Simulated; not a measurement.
## linear Rb chain: period, moment and channels by functional

Wanted: the relaxed geometry and the open channels of the linear Rb chain, by several methods.

Main program and level: unnamed code; DFT PBE, plane waves, PAW; relaxation of a chain's period, in the first sound run; inputs show where later runs differ.

### 1. Set-up

The cell holds 1 atom: 1 Rb. Its edges and angles: a = 7.500 Å, b = 7.500 Å, c = 4.092 Å, α = 90.0°, β = 90.0°, γ = 90.0°. Vacuum lies along a and b. The structure's axis is c.

### 2. Relaxation of atoms and period, level PBE, cutoff 420 eV

Band widths follow the bond lengths, so the chain is relaxed first. The atoms and the third cell vector are free; the box across stays fixed as vacuum. Moments are seeded so that a magnetic state can form if it lies lower. A Fermi-Dirac smearing is set since the result may be a metal. The pressure printed is a third of the stress's trace over the whole box, vacuum included; only the stress along the axis is relaxed.

File input.yaml:

```yaml
crystal:
  lattice:
    - [7.5, 0.0, 0.0]
    - [0.0, 7.5, 0.0]
    - [0.0, 0.0, 4.092]
  atoms:
    - { symbol: Rb, position: [0.5, 0.5, 0.0], spin: 0.5 }
magnetization:
  spin_polarized: true
kpoints:
  mp_grid: { grid: [1, 1, 20] }
scf:
  occupations: { method: fermi_dirac, width: 0.05 }
hamiltonian:
  xc: pbe
relax:
  cell: { fix: [a, b, alpha, beta, gamma] }
  max_steps: 60
```

Started as:

```sh
> dft run input.yaml --threads 4 --pin off --max-ram 8192MiB --backend cpu --events-out ev --progress --plain --runs-dir out
```

Numbers of over 12 decimals in the logs are rounded to 6 here.

The log of the run:

```text
Engine: dft, aarch64-unknown-linux-gnu
Pseudopotentials: kind: paw
Pseudopotential: Rb, paw, valence charge 9, recommended cutoff 420 eV (normal), Rb.paw
Functional definition: PBE
  parameter kappa = 0.804
  parameter beta = 0.066725
  exchange = pbe_x(kappa = kappa, mu = beta*pi^2/3)
  correlation = pbe_c(beta = beta)
Crystal: 1 atoms, lattice volume = 230.175 Å³
Basis set: ecut = 420 eV, 4493 PW (Γ), exchange–correlation on 108×108×60 points (8 copies of the dense FFT grid, shifted against one another)
Bands: 9, of which v1, the nominal top of the filled ones, is band 5 counted from 1 (4 counted from 0)
Symmetry: 16 space group operations
Space group: P4/mmm (ITA 123), of the structure as read, at distance tolerance 6.1e-5 Å
Magnetic group: BNS 123.339 (UNI 999), of the structure as read, at distance tolerance 6.1e-5 Å
k-points: 11 of 20
Non-local potential: Rb, projectors of the file, l = 0: 3, l = 1: 2, l = 2: 2
PAW form: soft (Blöchl's): semilocal exchange-correlation on the pseudo side does not see the compensation charge
PAW one-centre angular grid: Rb, 110 points (default); XC on 64 Gauss nodes
Initial density: superposition of atomic densities (neutral atoms: chi_scale 0, normalization atom)
Starting moments: Σ|m| = 0.5 μB on 1 of 1 site
Initial wavefunctions: pseudopotential atomic-orbital guess
Functional: x = pbe(κ = 0.804, μ = 0.219515), c = pbe(β = 0.066725)
iter 1 solved again at ethr=4.29e-4 eV; its pass at ethr=3.10e-3 eV (dr2=3.86e-2 eV) is discarded
SCF iter   1: F=—  HF=-3267.171628 eV  |F-HF|=—  |Δ(HF+E_count)|=         —  Δρ=6.15e-3 (↑6.15e-3 ↓4.60e-3)  dr2=2.95e-2  dr2_m=6.04e-2  M=0.035 μB ∫|m|=0.039 μB  β_m=0.30  ethr=4.29e-4  ⟨swp⟩=1.0  Hψ=2019  notcnv=0
preconditioner: auto → LDOS  [metal: Δε(μ)=0.069 eV  Ē_g=2.741 eV  σ=0.050 eV  W_gap=0.33  n_scr=10 (ndim 8)  ℏωp=2.4 eV  f_vac=0.327  D(μ)=0.94/eV (n_scr^D=4)]
spin=Collinear: LDOS preconditioning applied to the charge; magnetization (m = ρ↑ − ρ↓) channel mixes plain (no charge-response kernel on spin).
SCF iter   2: F=—  HF=-3267.191024 eV  |F-HF|=—  |Δ(HF+E_count)|=   1.94e-2  Δρ=4.31e-3 (↑4.31e-3 ↓3.33e-3)  dr2=1.66e-2  dr2_m=3.04e-2  M=0.027 μB ∫|m|=0.030 μB  β_m=0.30  ethr=3.28e-4  ⟨swp⟩=2.2  Hψ=275  notcnv=0
SCF iter   3: F=—  HF=-3267.204679 eV  |F-HF|=—  |Δ(HF+E_count)|=   1.37e-2  Δρ=2.95e-3 (↑2.49e-3 ↓2.95e-3)  dr2=2.07e-3  dr2_m=1.54e-2  M=0.020 μB ∫|m|=0.022 μB  β_m=0.30  ethr=1.85e-4  ⟨swp⟩=3.4  Hψ=462  notcnv=0
SCF iter   4: F=—  HF=-3267.210550 eV  |F-HF|=—  |Δ(HF+E_count)|=   5.87e-3  Δρ=1.95e-3 (↑1.95e-3 ↓1.89e-3)  dr2=2.49e-4  dr2_m=7.76e-3  M=0.015 μB ∫|m|=0.017 μB  β_m=0.30  ethr=2.30e-5  ⟨swp⟩=2.6  Hψ=327  notcnv=0
SCF iter   5: F=—  HF=-3267.213387 eV  |F-HF|=—  |Δ(HF+E_count)|=   2.84e-3  Δρ=1.37e-3 (↑1.37e-3 ↓1.36e-3)  dr2=3.22e-5  dr2_m=3.92e-3  M=0.012 μB ∫|m|=0.013 μB  β_m=0.30  ethr=2.77e-6  ⟨swp⟩=1.8  Hψ=243  notcnv=0
SCF iter   6: F=—  HF=-3267.214712 eV  |F-HF|=—  |Δ(HF+E_count)|=   1.33e-3  Δρ=9.74e-4 (↑9.74e-4 ↓9.65e-4)  dr2=6.69e-6  dr2_m=1.98e-3  M=0.009 μB ∫|m|=0.010 μB  β_m=0.30  ethr=3.57e-7  ⟨swp⟩=2.3  Hψ=289  notcnv=0
Mixer restart at iter 6: flushing history
spin-set hold released at iteration 6 (site moments contracting): the magnetisation degrees of freedom join the quasi-Newton model from the next iteration; the mixer history was flushed
SCF iter   7: F=—  HF=-3267.215394 eV  |F-HF|=—  |Δ(HF+E_count)|=   6.81e-4  Δρ=6.93e-4 (↑6.93e-4 ↓6.87e-4)  dr2=4.68e-6  dr2_m=1.01e-3  M=0.007 μB ∫|m|=0.008 μB  β_m=0.65  ethr=7.44e-8  ⟨swp⟩=2.0  Hψ=298  notcnv=0
SCF iter   8: F=—  HF=-3267.216102 eV  |F-HF|=—  |Δ(HF+E_count)|=   7.08e-4  Δρ=1.14e-5 (↑1.14e-5 ↓1.01e-5)  dr2=5.62e-7  dr2_m=2.31e-7  M=0.001 μB ∫|m|=0.001 μB  β_m=0.82  ethr=5.20e-8  ⟨swp⟩=2.5  Hψ=350  notcnv=0
SCF iter   9: F=—  HF=-3267.216077 eV  |F-HF|=—  |Δ(HF+E_count)|=   2.46e-5  Δρ=4.59e-6 (↑4.59e-6 ↓3.85e-6)  dr2=1.34e-7  dr2_m=3.42e-8  M=0.001 μB ∫|m|=0.001 μB  β_m=0.91  ethr=6.24e-9  ⟨swp⟩=2.6  Hψ=276  notcnv=0
SCF iter  10: F=—  HF=-3267.216078 eV  |F-HF|=—  |Δ(HF+E_count)|=   6.81e-7  Δρ=6.46e-7 (↑6.46e-7 ↓5.52e-7)  dr2=5.65e-9  dr2_m=6.00e-10  M=0.000 μB ∫|m|=0.000 μB  β_m=0.96  ethr=1.11e-9  ⟨swp⟩=4.5  Hψ=581  notcnv=0
SCF iter  11: F=—  HF=-3267.216078 eV  |F-HF|=—  |Δ(HF+E_count)|=   7.83e-9  Δρ=2.08e-7 (↑2.08e-7 ↓1.66e-7)  dr2=7.90e-11  dr2_m=6.00e-11  M=-0.000 μB ∫|m|=0.000 μB  β_m=0.98  ethr=6.28e-11  ⟨swp⟩=3.5  Hψ=486  notcnv=0
SCF iter  12: F=-3267.216078 eV  HF=-3267.216078 eV  |F-HF|=6.64e-11  |Δ(HF+E_count)|=   1.14e-9  Δρ=5.19e-8 (↑4.13e-8 ↓5.19e-8)  dr2=1.04e-11  dr2_m=3.07e-12  M=-0.000 μB ∫|m|=0.000 μB  ethr=1.00e-12  ⟨swp⟩=2.5  Hψ=396  notcnv=0
WARN: the starting moments were not kept: the SCF closed with an absolute magnetisation of 7.3e-6 μB, where they sum to 0.5 μB in size (1 site). That is at most 0.1 of that sum. Measured as dr2_m measures the in/out step, that magnetisation stands 9.1e-13 eV from none, at or under the dr2_threshold of 1.0e-7 eV: it is no larger than a step whose dr2_m would equal this threshold. The system may hold no moment; this SC [...]
SCF 1 converged in 12 iterations: F = -3267.216078 eV  dr2 = 1.04e-11
  greatest PAW one-centre occupation: 0.975 electrons in one spin orbital (limit 2), on the Rb atom at site 0 (counted from 0), in its partial waves of l = 0
relax step   1: F+E_penalty+E_count = -3267.21607760 eV  Δ(F+E_penalty+E_count) = +0.000e0 eV  max|allowed force component| = 0.000e0 eV/Å  Δτ_max = 0.0000 Å  P = -0.210 GPa  Ω = 230.175 Å³  fix = [a, b, alpha, beta, gamma]  reactions: a -0.554, b -0.554 GPa  (12 SCF iters, dr2 threshold 1.00e-7 eV, accepted)
Crystal: 1 atoms, lattice volume = 231.801 Å³
Basis set: ecut = 420 eV, 4541 PW (Γ), exchange–correlation on 108×108×60 points (8 copies of the dense FFT grid, shifted against one another)
Initial density: handed on by an earlier stage of this run
Starting moments: Σ|m| = 0.5 μB on 1 of 1 site; this step starts from the density that it was given
Initial wavefunctions: those handed on with the density
iter 1 solved again at ethr=1.48e-6 eV; its pass at ethr=3.10e-3 eV (dr2=1.33e-4 eV) is discarded
SCF iter   1: F=—  HF=-3267.220766 eV  |F-HF|=—  |Δ(HF+E_count)|=         —  Δρ=4.30e-5 (↑4.30e-5 ↓2.96e-5)  dr2=3.44e-6  dr2_m=2.64e-6  M=-0.000 μB ∫|m|=0.001 μB  β_m=0.30  ethr=1.48e-6  ⟨swp⟩=3.0  Hψ=1876  notcnv=0
preconditioner: auto → LDOS  [metal: Δε(μ)=0.284 eV  Ē_g=2.704 eV  σ=0.050 eV  W_gap=0.50  n_scr=10 (ndim 8)  ℏωp=2.4 eV  f_vac=0.215  D(μ)=1.04/eV (n_scr^D=4)]
[...]
iter 6 did not close the SCF: its close was put off for a magnetic moment that had not settled (scf_convergence_deferred on its scf_iter line)
SCF iter   6: F=-3267.242756 eV  HF=-3267.242756 eV  |F-HF|=5.52e-10  |Δ(HF+E_count)|=   1.76e-8  Δρ=1.64e-7 (↑1.49e-7 ↓1.64e-7)  dr2=1.82e-10  dr2_m=3.39e-11  M=-0.000 μB ∫|m|=0.000 μB  β_m=0.97  ethr=6.34e-11  ⟨swp⟩=1.4  Hψ=612  notcnv=0
SCF iter   7: F=-3267.242756 eV  HF=-3267.242756 eV  |F-HF|=3.73e-11  |Δ(HF+E_count)|=  8.82e-10  Δρ=2.37e-8 (↑2.01e-8 ↓2.37e-8)  dr2=2.51e-12  dr2_m=8.75e-13  M=-0.000 μB ∫|m|=0.000 μB  ethr=2.02e-12  ⟨swp⟩=1.0  Hψ=605  notcnv=0
the starting moments were not kept: the SCF closed with an absolute magnetisation of 4.5e-6 μB, where they sum to 0.5 μB in size (1 site). That is at most 0.1 of that sum. Measured as dr2_m measures the in/out step, that magnetisation stands 5.3e-13 eV from none, at or under the dr2_threshold of 1.0e-7 eV: it is no larger than a step whose dr2_m would equal this threshold.
SCF 3 converged in 7 iterations: F = -3267.242756 eV  dr2 = 2.51e-12
relax step   3: F+E_penalty+E_count = -3267.24275551 eV  Δ(F+E_penalty+E_count) = -2.203e-2 eV  max|allowed force component| = 0.000e0 eV/Å  Δτ_max = 0.0000 Å  P = -0.278 GPa  Ω = 243.022 Å³  energy of the carried Pulay correction = -4.287e-6 eV  fix = [a, b, alpha, beta, gamma]  reactions: a -0.519, b -0.519 GPa  (7 SCF iters, dr2 threshold 1.00e-7 eV, accepted)
[...]
relax step   4: F+E_penalty+E_count = -3267.25013740 eV  Δ(F+E_penalty+E_count) = -7.382e-3 eV  max|allowed force component| = 0.000e0 eV/Å  Δτ_max = 0.0000 Å  P = -0.314 GPa  Ω = 252.664 Å³  energy of the carried Pulay correction = -7.347e-6 eV  fix = [a, b, alpha, beta, gamma]  reactions: a -0.496, b -0.496 GPa  (6 SCF iters, dr2 threshold 1.00e-7 eV, accepted)
[...]
relax step   5: F+E_penalty+E_count = -3267.25069060 eV  Δ(F+E_penalty+E_count) = -5.532e-4 eV  max|allowed force component| = 0.000e0 eV/Å  Δτ_max = 0.0000 Å  P = -0.324 GPa  Ω = 255.784 Å³  energy of the carried Pulay correction = -8.310e-6 eV  fix = [a, b, alpha, beta, gamma]  reactions: a -0.489, b -0.489 GPa  (7 SCF iters, accepted)
Basis set: ecut = 420 eV, 5039 PW (Γ), exchange–correlation on 108×108×64 points (8 copies of the dense FFT grid, shifted against one another)
Initial wavefunctions: pseudopotential atomic-orbital guess (no wavefunctions were taken with the density)
iter 1 solved again at ethr=2.47e-5 eV; its pass at ethr=3.10e-3 eV (dr2=2.23e-3 eV) is discarded
SCF iter   1: F=—  HF=-3267.250768 eV  |F-HF|=—  |Δ(HF+E_count)|=         —  Δρ=6.44e-6 (↑6.44e-6 ↓6.43e-6)  dr2=6.25e-8  dr2_m=3.84e-13  M=0.000 μB ∫|m|=0.000 μB  β_m=0.30  ethr=2.47e-5  ⟨swp⟩=2.5  Hψ=2124  notcnv=0
eigensolver tolerance schedule: the retry pair's looser diagonalisation over-reported the residual by 35607.16 of it (diagonalisation noise at an unbounded share of the residual, at the tolerance the schedule requests for it); recorded, not acted on — ethr = c·dr2/N_el stays at c = 1.0e-1
preconditioner: auto → LDOS  [metal: Δε(μ)=0.233 eV  Ē_g=2.638 eV  σ=0.050 eV  W_gap=0.50  n_scr=10 (ndim 8)  ℏωp=2.3 eV  f_vac=0.206  D(μ)=1.11/eV (n_scr^D=4)]
spin=Collinear: LDOS preconditioning applied to the charge; magnetization (m = ρ↑ − ρ↓) channel mixes plain (no charge-response kernel on spin).
SCF iter   2: F=—  HF=-3267.250714 eV  |F-HF|=—  |Δ(HF+E_count)|=   5.37e-5  Δρ=4.22e-6 (↑4.22e-6 ↓4.22e-6)  dr2=1.87e-8  dr2_m=8.42e-14  M=0.000 μB ∫|m|=0.000 μB  β_m=0.44  ethr=6.94e-10  ⟨swp⟩=3.5  Hψ=420  notcnv=0
SCF iter   3: F=—  HF=-3267.250714 eV  |F-HF|=—  |Δ(HF+E_count)|=   4.25e-7  Δρ=1.77e-6 (↑1.77e-6 ↓1.77e-6)  dr2=3.32e-9  dr2_m=1.95e-14  M=0.000 μB ∫|m|=0.000 μB  β_m=0.52  ethr=2.08e-10  ⟨swp⟩=2.0  Hψ=236  notcnv=0
SCF iter   4: F=—  HF=-3267.250714 eV  |F-HF|=—  |Δ(HF+E_count)|=   9.01e-8  Δρ=2.73e-7 (↑2.73e-7 ↓2.73e-7)  dr2=4.53e-10  dr2_m=6.06e-15  M=0.000 μB ∫|m|=0.000 μB  β_m=0.76  ethr=3.69e-11  ⟨swp⟩=2.8  Hψ=304  notcnv=0
SCF iter   5: F=—  HF=-3267.250714 eV  |F-HF|=—  |Δ(HF+E_count)|=   6.94e-9  Δρ=5.60e-8 (↑5.60e-8 ↓5.60e-8)  dr2=2.02e-11  dr2_m=2.13e-15  M=0.000 μB ∫|m|=0.000 μB  β_m=0.88  ethr=5.03e-12  ⟨swp⟩=2.5  Hψ=298  notcnv=0
SCF iter   6: F=-3267.250714 eV  HF=-3267.250714 eV  |F-HF|=0.00e0  |Δ(HF+E_count)|=  4.09e-12  Δρ=9.99e-9 (↑9.93e-9 ↓9.99e-9)  dr2=1.27e-12  dr2_m=7.70e-16  M=0.000 μB ∫|m|=0.000 μB  ethr=1.00e-12  ⟨swp⟩=5.0  Hψ=692  notcnv=0
the starting moments were not kept: the SCF closed with an absolute magnetisation of 1.3e-8 μB, where they sum to 0.5 μB in size (1 site). That is at most 0.1 of that sum. Measured as dr2_m measures the in/out step, that magnetisation stands 4.9e-18 eV from none, at or under the dr2_threshold of 1.0e-11 eV: it is no larger than a step whose dr2_m would equal this threshold.
SCF 6 converged in 6 iterations: F = -3267.250714 eV  dr2 = 1.27e-12
relax step   6: F+E_penalty+E_count = -3267.25071432 eV  Δ(F+E_penalty+E_count) = -2.372e-5 eV  max|allowed force component| = 0.000e0 eV/Å  Δτ_max = 0.0000 Å  P = -0.324 GPa  Ω = 255.784 Å³  fix = [a, b, alpha, beta, gamma]  reactions: a -0.489, b -0.489 GPa  stress off target by 8.18e-3 GPa on what of the cell is left free  SCF on the basis re-selected at this cell (its energy is not comparable with the rows above)  (6 SCF iters)
basis re-selected at this cell: Δ(F+E_penalty+E_count) = -2.372e-5 eV, ΔP = +0.000 GPa vs the last step (what re-selecting the basis moved, of the pressure what is left beyond the Pulay correction that the steps carried, after the strain that the cell walked since its last selection, with what the two solves' SCF thresholds leave and, on support functions, any second-order correction that the steps lacked; it is no measure of the basis error at this ecutwfc). The dense FFT grid was sized anew with the basis: this SCF ran on 54×54×32 points, the steps before it on 54×54×30, so part of this shift can come from that change (see relax.cell in the input reference). [rest of the remark cut]
SCF converged after 6 iterations
Magnetization: 0.0000 μB (4.5000 up, 4.5000 down)
Absolute magnetization: 0.0000 μB (∫|ρ↑−ρ↓|, with the PAW one-centre terms)
Spin contamination: 0.0000 ħ² per cell (⟨S²⟩ above its minimum at these occupations)
Per-site moments (μB) at R_I (Å): [(-4.386219782938008e-10, 1.875746)]
Free energy (F): -3267.250714 eV
Harris-Foulkes:  -3267.250714 eV  (|F-HF|=0.00e0)
Internal energy: -3267.242247 eV  (E = F + TS)
E sigma→0 (E₀):  -3267.246481 eV
Entropy (-TS):   -0.008467 eV (-8.467 meV/atom)
Fermi energy:    -1.156917 eV
--- Per-component energies (eV) ---
  E_band       = -148.501153
  E_kinetic    = 189.445414
  E_local      = -952.085098  (includes V_loc(G=0)·N_el)
  E_nonlocal   = 173.523983
  E_hartree    = 305.808251
  E_xc         = -128.414618
  E_vxc        = -134.053615  (∫ρ·V_xc dr)
  E_paw        = -2618.004445  (= ΣΔE_a)
  E_vpaw       = -36.948311  (= ΣTr[D̂ρ^β])
  E_aug_tail   = -0.000001  (compensation charges beyond the density's cutoff)
  E_ewald      = -237.515733
  E_smearing   = -0.008467  (= −TS)
  E_closure    = -0.000000  (closes the sum)
  Σ components = -3267.250714   (vs F -3267.250714, Δ=0.00e0)
--- Forces (eV/Å), atoms counted from 1 ---
  atom   1  Rb     0.00000000     0.00000000     0.00000000
  max |Σ_I F_I| component: 0.00e0 eV/Å
--- Stress (GPa, compression-positive) ---
       -0.489401       0.000000       0.000000
        0.000000      -0.489401       0.000000
        0.000000       0.000000       0.008181
  P = ⅓ Tr σ = -0.3235 GPa (-3.235 kbar)
--- Relaxed structure (5 steps of the walk, 5 accepted, 1 SCFs on fresh bases) ---
  F+E_penalty+E_count = -3267.25071432 eV   max|allowed force component| = 0.000e0 eV/Å   (the final SCF, on the basis selected at the relaxed cell)
  cell:  # Å, volume = 255.7836 Å³
    - [7.5, 0.0, 0.0]
    - [0.0, 7.5, 0.0]
    - [0.0, 0.0, 4.547263]
  atoms:
    - { symbol: Rb, position: [0.5, 0.5, 0.0] }
```

Run time: 4.9 s. Hardware: 4 threads of Arm Neoverse V2, shared host; peak memory 0.44 GiB; 18 s of CPU time.

Step by step:

```
step  energy less that of the first step (eV)  largest force component (eV/Å)  pressure (GPa)  volume (Å³)
   1                                   0.0000                          0.0000           -0.21       230.17
   2                                  -0.0046                          0.0000           -0.22       231.80
   3                                  -0.0267                          0.0000           -0.28       243.02
   4                                  -0.0341                          0.0000           -0.31       252.66
   5                                  -0.0346                          0.0000           -0.32       255.78
  6*                                  -0.0346                          0.0000           -0.32       255.78
```

Relaxation steps marked * repeat the geometry before them on a plane-wave basis chosen anew for their cell, so energy and pressure can jump there.

```
cell as run  before  after   change
      c (Å)   4.092  4.547  +11.1 %
```

The relaxed structure:

```xyz
1
Lattice="7.5000 0.0000 0.0000 0.0000 7.5000 0.0000 0.0000 0.0000 4.5473" Properties=species:S:1:pos:R:3
Rb    3.7500    3.7500    0.0000
```

This step gave:

| Quantity | Value |
| --- | --- |
| energy at zero smearing | -3267.2465 eV |
| cell length along the wire | 4.547 Å |

The cell's length comes to 4.547 Å with no moment.

(Part 1 of 4 ends here.)

[Logs are printed without paths, hosts, clocks, repeated set-up lines and the standing remarks that a program may print on its own settings, such as how far it seeks lower states.]

[Hosts, paths, dates, database ids (printed as entryN), source tags and the programs' standing remarks are cut or masked in the printed files.]
